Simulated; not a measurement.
## SnTe (puckered): the gap up the ladder of methods

Wanted: a ladder of band gaps for SnTe (puckered), from density functionals to G0W0.

Program: an electronic-structure code. Level of theory: density functionals, hybrids and G0W0, plane waves, PAW. Results are calculated unless marked as measured.

## 1. Set-up

The cell holds 4 atoms: 2 Sn and 2 Te. Cell: a = 4.671 Å, b = 4.545 Å, c = 29.400 Å, α = 90.0°, β = 90.0°, γ = 90.0°. Vacuum lies along c.

The structure was relaxed with PBE-D3(BJ). In the band run's own cell and settings the largest force is 0.07 eV/Å. The runs that relaxed it are not among those shown. Spin-orbit coupling is left out unless a step names it. The Coulomb interaction is cut off across the vacuum.

The logs state that the PAW files were generated under PBE.

## 2. PBE on the 4×4×1 mesh

Levels along a band path and on the mesh show where this functional puts the band edges.

This step: DFT, PBE, plane waves, PAW; PAW set soft_1.

Input file input.yaml:

```yaml
crystal:
  lattice:
    - [4.6712448438, 0.0, 0.0]
    - [0.0, 4.5447962522, 0.0]
    - [0.0, 0.0, 29.4]
  atoms:
    - { symbol: Sn, position: [0.0811303308, 0.25, 0.4534961932] }
    - { symbol: Sn, position: [0.5811303308, 0.75, 0.5465038068] }
    - { symbol: Te, position: [0.5288696692, 0.75, 0.447203926] }
    - { symbol: Te, position: [0.0288696692, 0.25, 0.552796074] }
  periodic: [true, true, false]
kpoints:
  mp_grid: { grid: [4, 4, 1] }
  band_path:
    path: [[0, 0, 0], [0.5, 0, 0], [0.5, 0.5, 0], [0, 0.5, 0], [0, 0, 0]]
    npoints: 10
hamiltonian:
  xc: pbe
  pseudopotentials: { kind: paw, paw: { folder: soft_1 } }
scf:
  occupations: { method: fermi_dirac, width: 0.02 }
  n_extra_bands: 5
output:
  eigenvalues: true
  forces: true
  stress: true
  write_density: true
  write_potential: true
  elf: true
  volumetric_format: npy
```

Launch:

```console
$ dft run input.yaml --threads 3 --pin off --max-ram 92160MiB --backend cuda --events-out ev --progress --plain --runs-dir out --devices 1 --max-vram 13GiB
```

Numbers of over 12 decimals in the logs are rounded to 6 here.

What it wrote:

```text
scf.n_extra_bands = 5 over 30 filled bands (N_el = 60.0): the run solves 35 bands
GPUs: using 1 of 1 available (devices: 1).
Engine: dft, x86_64-unknown-linux-gnu
Pseudopotentials: kind: paw
Pseudopotential: Sn, paw, valence charge 14, recommended cutoff 420 eV (normal), soft_1/Sn.paw
Pseudopotential: Te, paw, valence charge 16, recommended cutoff 420 eV (normal), soft_1/Te.paw
Functional definition: PBE
  parameter kappa = 0.804
  parameter beta = 0.066725
  exchange = pbe_x(kappa = kappa, mu = beta*pi^2/3)
  correlation = pbe_c(beta = beta)
device memory: the entry about to start is reckoned to put 6.3 GiB on a device that reports 33.4 GiB free (of which the cap on the GPU budget leaves the run 13.0 GiB)
GPU FFT provider: cuFFT
GPU libraries: cuBLAS 13.8.2, cuFFT 12.4.0, cuSOLVER 12.3.4
Crystal: 4 atoms, lattice volume = 624.158 Å³
Basis set: ecut = 420 eV, 12183 PW (Γ), exchange–correlation on 64×64×400 points (8 copies of the dense FFT grid, shifted against one another)
Bands: 35, of which v1, the nominal top of the filled ones, is band 30 counted from 1 (29 counted from 0)
Symmetry: 4 space group operations
Space group: Pmn21 (ITA 31), of the structure as read, at distance tolerance 8.5e-5 Å
k-points: 9 of 16 (time reversal used)
Non-local potential: Sn, projectors of the file, l = 0: 2, l = 1: 2, l = 2: 2, l = 3: 1
Non-local potential: Te, projectors of the file, l = 0: 2, l = 1: 2, l = 2: 2, l = 3: 1
PAW form: soft (Blöchl's): semilocal exchange-correlation on the pseudo side does not see the compensation charge
PAW one-centre angular grid: Sn, 590 points (default); XC on 64 Gauss nodes
PAW one-centre angular grid: Te, 590 points (default); XC on 64 Gauss nodes
Initial density: superposition of atomic densities (neutral atoms: chi_scale 0, normalization atom)
Initial wavefunctions: pseudopotential atomic-orbital guess
GPU buffer pool allocated for 204800 grid points (all kernels)
GPU transforms: local potential and band sums: pruned to the plane-wave sphere, on 32×32×200
Functional: x = pbe(κ = 0.804, μ = 0.219515), c = pbe(β = 0.066725)
iter 1 solved again at ethr=1.32e-3 eV; its pass at ethr=3.10e-3 eV (dr2=7.90e-1 eV) is discarded
SCF iter   1: F=—  HF=-26009.792816 eV  |F-HF|=—  |Δ(HF+E_count)|=         —  Δρ=7.57e-3  dr2=7.79e-1  ethr=1.32e-3  ⟨swp⟩=2.0  Hψ=2373  notcnv=0
preconditioner: auto → Resta (q_TF=auto, 1.847 Å⁻¹)  ε∞=1.8  [insulator: Δε(μ)=1.551 eV  Ē_g=7.416 eV  σ=0.020 eV  W_gap=1.00  n_scr=60 (ndim 8)  ℏωp=6.6 eV  f_vac=0.739  D(μ)=0.00/eV (n_scr^D=0)  ε∞_Penn≈1.8  vacuum switching on, ρ_ref=4.0e-3 e/Å³]
SCF iter   2: F=—  HF=-26009.616022 eV  |F-HF|=—  |Δ(HF+E_count)|=   1.77e-1  Δρ=3.47e-3  dr2=7.66e-2  ethr=1.30e-3  ⟨swp⟩=3.6  Hψ=565  notcnv=0  defer=1
SCF iter   3: F=—  HF=-26009.611399 eV  |F-HF|=—  |Δ(HF+E_count)|=   4.62e-3  Δρ=1.50e-3  dr2=1.61e-2  ethr=1.28e-4  ⟨swp⟩=4.0  Hψ=781  notcnv=0  defer=9
SCF iter   4: F=—  HF=-26009.612111 eV  |F-HF|=—  |Δ(HF+E_count)|=   7.12e-4  Δρ=2.44e-4  dr2=4.79e-4  ethr=2.68e-5  ⟨swp⟩=3.0  Hψ=469  notcnv=0  defer=9
SCF iter   5: F=—  HF=-26009.612244 eV  |F-HF|=—  |Δ(HF+E_count)|=   1.33e-4  Δρ=6.42e-5  dr2=3.00e-5  ethr=7.99e-7  ⟨swp⟩=3.9  Hψ=651  notcnv=0  defer=9
SCF iter   6: F=—  HF=-26009.612452 eV  |F-HF|=—  |Δ(HF+E_count)|=   2.08e-4  Δρ=1.51e-5  dr2=1.85e-6  ethr=4.99e-8  ⟨swp⟩=3.6  Hψ=685  notcnv=0  defer=9
SCF iter   7: F=—  HF=-26009.612452 eV  |F-HF|=—  |Δ(HF+E_count)|=   2.75e-7  Δρ=4.42e-6  dr2=3.64e-7  ethr=3.09e-9  ⟨swp⟩=3.1  Hψ=698  notcnv=0  defer=9
SCF iter   8: F=-26009.612452 eV  HF=-26009.612452 eV  |F-HF|=3.50e-8  |Δ(HF+E_count)|=   1.54e-8  Δρ=2.19e-6  dr2=6.26e-8  ethr=1.67e-10  ⟨swp⟩=24.9  Hψ=3481  notcnv=0
SCF 1 converged in 8 iterations: F = -26009.612452 eV  dr2 = 6.26e-8
[...]
device memory: the entry about to start is reckoned to put 4.3 GiB on a device that reports 40.4 GiB free (of which the cap on the GPU budget leaves the run 13.0 GiB)
NSCF: frozen V_eff on 41 k-points
SCF converged after 8 iterations
Free energy (F): -26009.612452 eV
Harris-Foulkes:  -26009.612452 eV  (|F-HF|=3.50e-8)
Internal energy: -26009.612452 eV  (E = F + TS)
E sigma→0 (E₀):  -26009.612452 eV
Fermi energy:    -3.836990 eV
--- Per-component energies (eV) ---
  E_band       = -1508.558311
  E_kinetic    = 674.273145
  E_local      = -91037.114443  (includes V_loc(G=0)·N_el)
  E_nonlocal   = 422.045749
  E_hartree    = 45114.631226
  E_xc         = -494.291620
  E_vxc        = -360.654349  (∫ρ·V_xc dr)
  E_paw        = -18079.423794  (= ΣΔE_a)
  E_vpaw       = -1436.397897  (= ΣTr[D̂ρ^β])
  E_aug_tail   = 0.000765  (compensation charges beyond the density's cutoff)
  E_ewald      = 37390.266520
  E_smearing   = -0.000000  (= −TS)
  E_closure    = -0.000000  (closes the sum)
  Σ components = -26009.612452   (vs F -26009.612452, Δ=0.00e0)
--- Forces (eV/Å), atoms counted from 1 ---
  atom   1  Sn     0.00727760    -0.00000000     0.07115266
  atom   2  Sn     0.00727760    -0.00000000    -0.07115266
  atom   3  Te    -0.00728102     0.00000000     0.02504349
  atom   4  Te    -0.00728102     0.00000000    -0.02504349
  max |Σ_I F_I| component: 6.83e-6 eV/Å
--- 2D stress c σ (N/m, compression-positive) ---
       -0.256336      -0.000000       0.000000
       -0.000000      -0.100150      -0.000000
        0.000000       0.000000       0.000000
  P = ½ c Tr σ = -0.1782 N/m
--- Band table (eV; the first three rows and the last of 9) ---
  k-point 0: bands = [... 26 lower, -7.0386, -5.9635, -5.9399, -5.1023, -2.8502, -1.5321 (-1.5321°), -0.9848 (-0.9848°), -0.6819, ... 1 higher]
  k-point 1: bands = [... 26 lower, -6.4543, -5.7469, -5.2800, -4.9969, -2.8429, -2.4214, -2.1943, -1.4360, ... 1 higher]
  k-point 2: bands = [... 26 lower, -5.7901, -5.7901, -4.7580, -4.7580, -3.0855, -3.0855, -2.9465, -2.9465, ... 1 higher]
  k-point 8: bands = [... 26 lower, -7.4439, -7.4439, -5.9875, -5.9875, -1.5827, -1.5827, -0.4034, -0.4034, ... 1 higher]
  ° read free of the cell's end (the report's vacuum.weakly_bound_levels)
```

Elapsed: 13 s, on 1 × NVIDIA H100 80GB HBM3 (shared by 6 runs) with 3 threads of AMD EPYC 7R13 (Zen 3), shared host; peak memory 1.2 GiB.

This step gave:

```yaml
filled_bands: 30
gap: 0.8477 eV
valence_top_at: k = (0.400, 0.000, 0.000)
conduction_bottom_at: k = (0.000, 0.400, 0.000)
least_direct_gap: 0.8536 eV
cell_height: 29.40 Å
thickness_between_outer_atoms: 3.104 Å
ionisation_potential_top_face: 4.207 eV
electron_affinity_top_face: 3.359 eV
```

Over mesh and path the gap is 0.848 eV, from k = (0.400, 0.000, 0.000) to k = (0.000, 0.400, 0.000). The least direct gap found is 0.854 eV, at k = (0.400, 0.000, 0.000). On the 4×4×1 mesh alone the same run gives 1.507 eV, so that mesh misses an edge of PBE: 1.507 − 0.848 = +0.659 eV.

## 3. PBE+SOC on the 4×4×1 mesh

This run has two-component orbitals with spin-orbit coupling.

This step: DFT, PBE with spin-orbit coupling, plane waves, PAW; PAW set soft_1.

Input file input.yaml:

```yaml
crystal:
  lattice:
    - [4.6712448438, 0.0, 0.0]
    - [0.0, 4.5447962522, 0.0]
    - [0.0, 0.0, 29.4]
  atoms:
    - { symbol: Sn, position: [0.0811303308, 0.25, 0.4534961932] }
    - { symbol: Sn, position: [0.5811303308, 0.75, 0.5465038068] }
    - { symbol: Te, position: [0.5288696692, 0.75, 0.447203926] }
    - { symbol: Te, position: [0.0288696692, 0.25, 0.552796074] }
  periodic: [true, true, false]
kpoints:
  mp_grid: { grid: [4, 4, 1] }
  band_path:
    path:
      - [0.0, 0.0, 0.0]
      - [0.5, 0.0, 0.0]
      - [0.5, 0.5, 0.0]
      - [0.0, 0.5, 0.0]
      - [0.4, 0.0, 0.0]
      - [0.0, 0.4, 0.0]
    npoints: 1
hamiltonian:
  xc: pbe
  pseudopotentials: { kind: paw_fr, paw: { folder: soft_1 } }
scf:
  occupations: { method: fermi_dirac, width: 0.02 }
  n_extra_bands: 10
magnetization:
  noncollinear: true
  spin_orbit: true
output:
  eigenvalues: true
  forces: true
  stress: true
```

What it wrote:

```text
[...]
GPUs: using 1 of 1 available (devices: 1).
[...]
non-collinear run that drives no moment, with spin-orbit: no starting moment large enough to seed its density (crystal.atoms[].spin), no starting occupations that ask for one, no magnetisation constraint and no magnetic field, so the semilocal B_xc is pinned to zero
[...]
GPU FFT provider: cuFFT
GPU libraries: cuBLAS 13.8.2, cuFFT 12.4.0, cuSOLVER 12.3.4
Crystal: 4 atoms, lattice volume = 624.158 Å³
Basis set: ecut = 420 eV, 12183 PW (Γ), exchange–correlation on 64×64×400 points (8 copies of the dense FFT grid, shifted against one another)
Bands: 70, of which v1, the nominal top of the filled ones, is band 60 counted from 1 (59 counted from 0)
Symmetry: 4 space group operations + 4 with time reversal
[...]
k-points: 9 of 16 (time reversal used)
[...]
atom   2  Sn     0.02024881    -0.00000000    -0.06551852
  atom   3  Te    -0.02025735     0.00000000     0.00971632
  atom   4  Te    -0.02025735     0.00000000    -0.00971632
  max |Σ_I F_I| component: 1.71e-5 eV/Å
--- 2D stress c σ (N/m, compression-positive) ---
       -0.231204      -0.000000       0.000000
       -0.000000      -0.083908      -0.000000
        0.000000       0.000000       0.000000
  P = ½ c Tr σ = -0.1576 N/m
--- Band table (eV; the first three rows and the last of 9) ---
  k-point 0: bands = [... 56 lower, -5.7055, -5.7055, -5.0119, -5.0119, -2.8724, -2.8724, -1.5386 (-1.5386°), -1.5386 (-1.5386°), ... 6 higher]
  k-point 1: bands = [... 56 lower, -5.2871, -5.1887, -4.9160, -4.8368, -2.9470, -2.9366, -2.4667, -2.3890, ... 6 higher]
  k-point 2: bands = [... 56 lower, -4.8270, -4.8270, -4.6547, -4.6547, -3.2211, -3.2211, -3.1084, -3.1084, ... 6 higher]
  k-point 8: bands = [... 56 lower, -6.0332, -6.0332, -5.9094, -5.9094, -1.6354, -1.6354, -1.5860, -1.5860, ... 6 higher]
  ° read free of the cell's end (the report's vacuum.weakly_bound_levels)
[key lines of the parts left out:]
SCF converged after 8 iterations
Magnetization: |M| = 0.0000 μB,  M = (+0.0000, +0.0000, +0.0000) μB
Free energy (F): -26019.312107 eV
Fermi energy:    -3.886049 eV
```

Run time: 19 s. Hardware: 1 × NVIDIA H100 80GB HBM3 (shared by 6 runs) with 3 threads; peak memory 1.3 GiB; 24 s of CPU time.

Numbers from this step:

* gap: 0.7407 eV
* valence top at: k = (0.400, 0.000, 0.000)
* conduction bottom at: k = (0.000, 0.400, 0.000)
* least direct gap: 0.7644 eV
* cell height: 29.40 Å
* thickness between outer atoms: 3.104 Å
* ionisation potential (top face): 4.170 eV
* electron affinity (top face): 3.429 eV

Over mesh and listed points the gap is 0.741 eV, from k = (0.400, 0.000, 0.000) to k = (0.000, 0.400, 0.000). The least direct gap found is 0.764 eV, at k = (0.400, 0.000, 0.000). On the 4×4×1 mesh alone the same run gives 1.348 eV, so that mesh misses an edge of PBE+SOC: 1.348 − 0.741 = +0.607 eV. PBE+SOC against PBE: 0.741 − 0.848 = −0.107 eV, with the same mesh, set of files (read in its fully relativistic form for the spin-orbit run) and cutoff, and both edges at the same k points. The spin-orbit run sees mesh and listed points alone, so its gap is an upper bound: the coupling can move an edge off these points, the more so as this crystal has no centre of inversion, and the change over the zone, its sign included where it is small, is not known.

## 4. HSE06 on the 4×4×1 mesh

HSE06 mixes in a quarter of exact exchange at short range.

This step: DFT, HSE06, plane waves, PAW; PAW set soft_1.

input.yaml, the sections that differ from step 3:

```yaml
hamiltonian:
  xc: hse06
  pseudopotentials: { kind: paw, paw: { folder: soft_1 } }
scf:
  occupations: { method: fixed }
  n_extra_bands: 5
output:
  eigenvalues: true
  write_density: true
  write_potential: true
  elf: true
  volumetric_format: npy
# crystal, kpoints: as in step 3
# magnetization: removed
```

What it wrote:

```text
[...]
GPUs: using 1 of 1 available (devices: 1).
[...]
davidson cushion auto → on  (no smearing: the cushion is to keep the highest requested band from converging to the state above it; pin scf.eigensolver.cushion to override)
[...]
GPU FFT provider: cuFFT
GPU libraries: cuBLAS 13.8.2, cuFFT 12.4.0, cuSOLVER 12.3.4
Crystal: 4 atoms, lattice volume = 624.158 Å³
Basis set: ecut = 420 eV, 12183 PW (Γ)
[...]
k-point 0: bands = [... 26 lower, -7.6637, -6.4663, -6.4453, -5.5135, -2.6480, -1.3792, -0.6595, -0.3942, ... 1 higher]
  k-point 1: bands = [... 26 lower, -6.9804, -6.2380, -5.6897, -5.3025, -2.6283, -2.2378, -1.9958, -1.1718, ... 1 higher]
  k-point 2: bands = [... 26 lower, -6.2916, -6.2916, -5.0203, -5.0203, -2.9635, -2.9635, -2.8159, -2.8159, ... 1 higher]
  k-point 8: bands = [... 26 lower, -8.1040, -8.1040, -6.4964, -6.4964, -1.2912, -1.2912, -0.1611, -0.1611, ... 1 higher]
  the weakly bound empty levels are not read free of the cell's end (exact_exchange)
[key lines of the parts left out:]
Free energy (F): -26026.585905 eV
Fermi energy:    -4.804257 eV
```

Run time: 63 s. Hardware: 1 × NVIDIA H100 80GB HBM3 (shared by 6 runs) with 3 threads; peak memory 1.7 GiB; 55 s of CPU time.

Numbers from this step:

- gap: 1.160 eV
- valence top at: k = (0.400, 0.000, 0.000)
- conduction bottom at: k = (0.400, 0.000, 0.000)
- least direct gap: 1.160 eV
- ionisation potential (top face): 4.413 eV
- electron affinity (top face): 3.254 eV
- exact-exchange fraction: 0.25

Over mesh and listed points the gap is 1.160 eV, direct, at k = (0.400, 0.000, 0.000). On the 4×4×1 mesh alone the same run gives 1.841 eV, so that mesh misses an edge of HSE06: 1.841 − 1.160 = +0.681 eV. HSE06 against PBE: 1.160 − 0.848 = +0.312 eV. Mesh, set of files and cutoff are the same, but the conduction bottom lies at another k point, so this need not be the shift of one pair of states. The program's warnings for this run: xc potential rough in thin density.

[end of part 1 of 2]

[Paths, hosts, dates, memory and timing lines, banners, echoed tables and standing remarks are left out of the program output.]

[Logs are printed without paths, hosts, clocks, repeated set-up lines and the standing remarks that a program may print on its own settings, such as how far it seeks lower states.]

[Runs of the session that timed out or met a known fault of the program may be left out.]

[Cells called generated may have been cut or substituted from an entry of the Crystallography Open Database or the Materials Project.]

[Hosts, paths, dates, database ids (printed as entryN), source tags and the programs' standing remarks are cut or masked in the printed files.]
